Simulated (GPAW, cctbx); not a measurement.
# BeCrAs: deformation density and structure factors from DFT

Question: by how much does bonding change the X-ray structure factors of BeCrAs, how firmly does DFT give the change, and what does a routine refinement make of it?

The start was made by putting kin elements into a known structure type; the compound need not exist, or be stable, in this form. All numbers below are calculated.

### 1. Relax the structure

The density hangs on the geometry, so cell and atoms are relaxed first, with the symmetry held. The cutoff is set higher than for the density because stress converges slowly with plane waves.

Settings: GPAW 26.7.0, PBE, 570 eV, 5×4×4 k-points (along the axes of the calculation cell), Fermi–Dirac width 0.1 eV, spin-polarised, BFGS to 0.03 eV/Å.

```text
cell
1.0
     0.000000000    0.000000000    3.640000000
     5.969000000    0.000000000    0.000000000
    -2.984500000    5.169305635    0.000000000
As Cr Be
3 3 3
Direct
0.000000000 0.666666667 0.333333333
0.000000000 0.333333333 0.666666667
0.500000000 0.000000000 0.000000000
0.500000000 0.000000000 0.572900006
0.500000000 0.427099994 0.427099994
0.500000000 0.572900006 0.000000000
0.000000000 0.000000000 0.249700006
0.000000000 0.750299994 0.750299994
0.000000000 0.249700006 0.000000000
```

```console
$ OMP_NUM_THREADS=1 mpirun -n 4 gpaw python run.py > gpaw.log
```

```text
BFGS:    0      -51.904381        0.769197
BFGS:    1      -51.934657        0.718267
BFGS:    2      -52.080283        0.426911
BFGS:    3      -52.103313        0.393820
...
BFGS:   17      -52.231936        0.055390
BFGS:   18      -52.233462        0.033624
BFGS:   19      -52.233974        0.009791
cell  3.3946 6.1119 6.1119  120.00 90.00 90.00
volume 109.819 A^3, largest force 0.010 eV/A, largest stress 0.12 GPa
```

After 19 steps the volume has changed by -2.2 % and the energy by -0.330 eV; the largest stress left is 0.12 GPa. It took 6 min on 4 cores of Arm Neoverse V2 (shared host), peak memory 1.3 GiB.

Relaxed structure: P-62m (no. 189), a = 6.1119 Å, b = 6.1119 Å, c = 3.3946 Å, α = 90.00°, β = 90.00°, γ = 120.00°.

```
atom  mult.    x       y    z
 As1      2  2/3     1/3    0
 As2      1    0       0  1/2
 Cr1      3    0  0.6052  1/2
 Be1      3    0  0.2640    0
```

### 2. Density and charge transfer

X-rays see the whole electron density, so the PAW density is rebuilt with its core regions. Subtracting spherical free atoms from the same code cancels the cores and leaves the deformation density Δρ, the part due to bonding.

Settings: PBE, 450 eV, 7×5×5 k-points (along the axes of the calculation cell), Fermi–Dirac width 0.1 eV, spin-polarised; primitive cell of 9 atoms.

```console
$ OMP_NUM_THREADS=1 mpirun -n 4 gpaw python run.py > gpaw.log
```

```text
|iter:   1|       0s |  -53.511308 | -0.03 |       |  +8.9708|
|iter:   2|       2s |  -52.502263 | -1.22 | -0.71 |  +8.8457|
|iter:   3|       3s |  -51.786864 | -1.16 | -0.82 |  +8.2816|
...
|iter:  14|      20s |  -52.106235c| -6.47 | -3.84 |  +4.2280|
|iter:  15|      22s |  -52.106234c| -6.99 | -4.05c|  +4.2253|
|iter:  16|      23s |  -52.106233c| -7.49c| -4.53c|  +4.2238|
```

```text
grid (36, 60, 60)  electrons 183.000  moved by bonding 1.382 e
deformation density beyond 0.5 A of the nuclei: max 0.088, min -0.340 e/A^3
atom        x       y       z   Voronoi charge  moment
As1    0.0000  0.6667  0.3333     -0.105      -0.03
As2    0.0000  0.3333  0.6667     -0.105      -0.03
As3    0.5000  0.0000  0.0000     -0.067      -0.02
Cr4    0.5000  0.0000  0.6052      0.149       1.39
Cr5    0.5000  0.3948  0.3948      0.149       1.39
Cr6    0.5000  0.6052  0.0000      0.149       1.39
Be7    0.0000  0.0000  0.2640     -0.057      -0.02
Be8    0.0000  0.7360  0.7360     -0.057      -0.02
Be9    0.0000  0.2640  0.0000     -0.057      -0.02
mean inner potential of superposed free atoms 22.622 V
total magnetic moment 4.224 muB
```

Deformation density in a plane through the shortest contact of the As atom at the origin, in 0.01 e/Å³ (clipped at ±99); x from -1.6 to 3.9 Å, y from 2.4 down to -2.4 Å:

```text
 -2   .   3   1   3   2   1   1   2   1  -1   2   .  -1  -3  -1
  2   .   .   0   0   1   1   1   1   0  -2  -3  -3  -3  -2  -1
 -2   .   4   0   1   1   1   1   0   0   0  -1  -2  -2  -2  -2
 -2   0   2   3   3   2   1   1   1   0  -1  -1  -2  -2  -2  -3
  0   2   3   2  -2  -3   0   2   1  -1  -3  -3  -3  -2  -2  -3
  1   2   0  -6   .  -7  -5   2   2   0   3   .  -3  -3  -1  -1
  1   1  -2  -7   .   .  -7   2   3   2   .   .   1  -3  -1   0
  1   2   0  -6   .  -7  -5   2   2   0   3   .   0  -1   0   0
  1   1   3   2  -2  -3   0   2   1   0   0   2   2   2   1   1
  0  -1   2   3   3   2   1   1   1   1   3   3   3   2   2   1
  1   .   4   0   1   1   1   1   1   1  -1  -5  -7  -4   0   1
  4   .   .  -2  -1   0   0   1   1   1  -5   .   .  -7  -3   2
 -1   .   0  -3  -2   0   0   1   2   2  -5   .   .  -6  -2   3
```

Atoms in or within 0.15 Å of the plane: As (0.0, 0.0), As (2.7, -2.2), Be (2.3, 0.0), Be (-1.1, -2.0), Be (-1.1, 2.0) Å. Dots mark points within about 0.45 Å of a nucleus; large values next to them are atomic features.

As gains most (-0.09 e) and Cr loses most (+0.15 e), in averages over each element's sites; As is the most electronegative element, but the order of the others doesn't follow electronegativity. Such charges fall far short of formal ones, since overlapping free atoms already put density on their neighbours. Along the shortest contact from the As atom at the map's origin, As–Be at 2.28 Å, Δρ is +0.04 e/Å³ at the midpoint: little piles up between the atoms. At the midpoints of other shortest contacts it is +0.08 (As–Cr, 2.41 Å), +0.01 (Cr–Be, 2.69 Å), -0.01 (Be–Be, 2.79 Å) and +0.02 (Cr–Cr, 3.25 Å) e/Å³. Point values carry grid noise of about 0.01 e/Å³. The cell's moment is 4.22 μB; the largest inside an atomic sphere is 1.39 μB. The run needed 16 iterations, 31 s.

### 3. Structure factors

The Fourier components of Δρ, added to those of the free atoms, give the static X-ray structure factors; the Mott–Bethe relation turns them into the Fourier components V of the potential that fast electrons feel.

```text
static structure factors of the conventional cell: F in electrons, V (Mott-Bethe) in volts
   h  k  l      d  |F| table  |F| free   |F| DFT   change   |V| free  |V| DFT  change %
   1  0  0  5.2931    10.140    10.098    10.054   -0.044     0.589    0.641      8.8
   0  0  1  3.3946    24.456    24.087    23.675   -0.413     1.401    1.599     14.2
   1  1  0  3.0560    66.276    66.275    66.160   -0.116     3.946    4.007      1.5
   1  0  1  2.8574    41.542    41.641    41.776    0.135     2.442    2.396     -1.9
   2  0  0  2.6465    25.788    25.602    25.264   -0.338     1.861    1.960      5.3
   1  1  1  2.2712    63.288    63.032    62.579   -0.453     5.028    5.124      1.9
   2  0  1  2.0872    76.578    76.415    76.048   -0.367     5.328    5.395      1.3
   2  1  0  2.0006    24.634    24.532    24.182   -0.350     2.295    2.353      2.5
   3  0  0  1.7644   100.312   100.077    99.500   -0.577     6.264    6.339      1.2
   2  1  1  1.7235    48.182    48.074    47.882   -0.192     2.700    2.723      0.9
   0  0  2  1.6973   119.229   118.941   118.312   -0.628     7.702    7.778      1.0
   1  0  2  1.6162     7.120     7.110     7.055   -0.055     0.381    0.387      1.6
   3  0  1  1.5655     1.233     1.268     1.141   -0.127     0.290    0.303      4.5
   2  2  0  1.5280    61.687    61.525    61.394   -0.131     2.935    2.949      0.4
```

The largest X-ray change is -0.63 e on 002, 0.5 % of |F|. For electrons V goes as (Z − F)/g², so a change of F counts against Z − F, which is small at low angle and wherever the atoms' terms cancel: |V| of 001 moves by +14.2 % (1.40 to 1.60 V) against -1.7 % in |F|. The tabulated Hartree–Fock atoms differ from the free DFT atoms by up to 0.37 e, so the choice of reference atom matters too.

### 4. Convergence

Cutoff and k-mesh: one is changed at a time, to find what the result needs.

| run | ΔF 002 (e) | ΔF 300 (e) | ΔF 111 (e) | q(As) (e) | moved (e) | time |
| --- | --- | --- | --- | --- | --- | --- |
| 450 eV 7×5×5 | -0.628 | -0.577 | -0.453 | -0.092 | 1.382 | 31 s |
| 250 eV 7×5×5 | -0.640 | -0.585 | -0.463 | -0.092 | 1.407 | 17 s |
| 350 eV 7×5×5 | -0.633 | -0.580 | -0.457 | -0.096 | 1.389 | 22 s |
| 750 eV 7×5×5 | -0.627 | -0.575 | -0.452 | -0.094 | 1.379 | 58 s |
| 450 eV 2×2×2 | -0.622 | -0.490 | -0.417 | -0.099 | 1.378 | 12 s |
| 450 eV 4×3×3 | -0.636 | -0.573 | -0.455 | -0.092 | 1.387 | 20 s |

Within 0.01 e of the base on all three: 450 eV 4×3×3, 350 eV 7×5×5 and 750 eV 7×5×5. The largest error, 0.087 e, comes with 450 eV 2×2×2. Times are from shared hosts.

### 5. What a spherical-atom refinement makes of it

Routine crystallography fits spherical atoms. To see the bias, intensities are simulated from tabulated atoms plus the DFT change ΔF, so that bonding alone can misfit (7240 reflections of the full sphere, merged to the counts below, to 0.4 Å, 1 % proportional noise plus counting noise, assumed isotropic U as listed, Δρ smeared by the mean U) and refined with cctbx over different ranges.

```
                    range  data      R1  GooF  U As1 (true 0.0057)  U As2 (true 0.0057)  U Cr1 (true 0.0064)  U Be1 (true 0.01)  largest shift (Å)  Δρ max, min (e/Å³)
                 all data   715  0.0052  1.00               0.0057               0.0057               0.0064             0.0105             0.0006         0.22, -0.34
 low resolution, d > 0.84    91  0.0036  1.18               0.0054               0.0054               0.0062             0.0098             0.0032         0.09, -0.10
     high order, d < 0.75   592  0.0060  0.94               0.0057               0.0057               0.0064             0.0105             0.0003         0.21, -0.23
occupancies free, d > 0.7   145  0.0034  1.07               0.0056               0.0056               0.0061             0.0098             0.0009         0.11, -0.15
```

With all data GooF is 1.00, so at this noise the bonding hardly shows; the top residual peak, near noise level, lies 1.44 Å from Cr and 1.77 Å from As. No U is off by more than 3 s.u. at low resolution. With As1 held at 1 and the scale free, the other occupancies refine to As2 0.999(0.002), Cr1 0.993(0.002) and Be1 0.983(0.012), on sites that are all full: they absorb part of the misfit, and only ratios to the fixed site mean anything.

### 6. Answer

Bonding moves 1.38 e in the primitive cell of BeCrAs and changes the structure factors of the conventional cell in the table above by at most 0.63 e (002, 0.5 %), and among reflections above 2 % of the strongest by up to 1.7 % (001). The shortest bond, As–Be, has Δρ = +0.04 e/Å³ at its midpoint. Within 0.01 e of the base on all three: 450 eV 4×3×3, 350 eV 7×5×5 and 750 eV 7×5×5. The largest error, 0.087 e, comes with 450 eV 2×2×2. With all data GooF is 1.00, so at this noise the bonding hardly shows. Limits: static density, frozen cores, no spin–orbit coupling; a ferromagnetic start is the only order tried, and the real ground state may be antiferromagnetic or insulating.

[Outputs are excerpts: Python notices, other lines and further rows are left out; steps that failed or that the build refused (PBEsol, TPSS) are not shown.]

[Logs are printed without paths, hosts, clocks, repeated set-up lines and the standing remarks that a program may print on its own settings, such as how far it seeks lower states.]
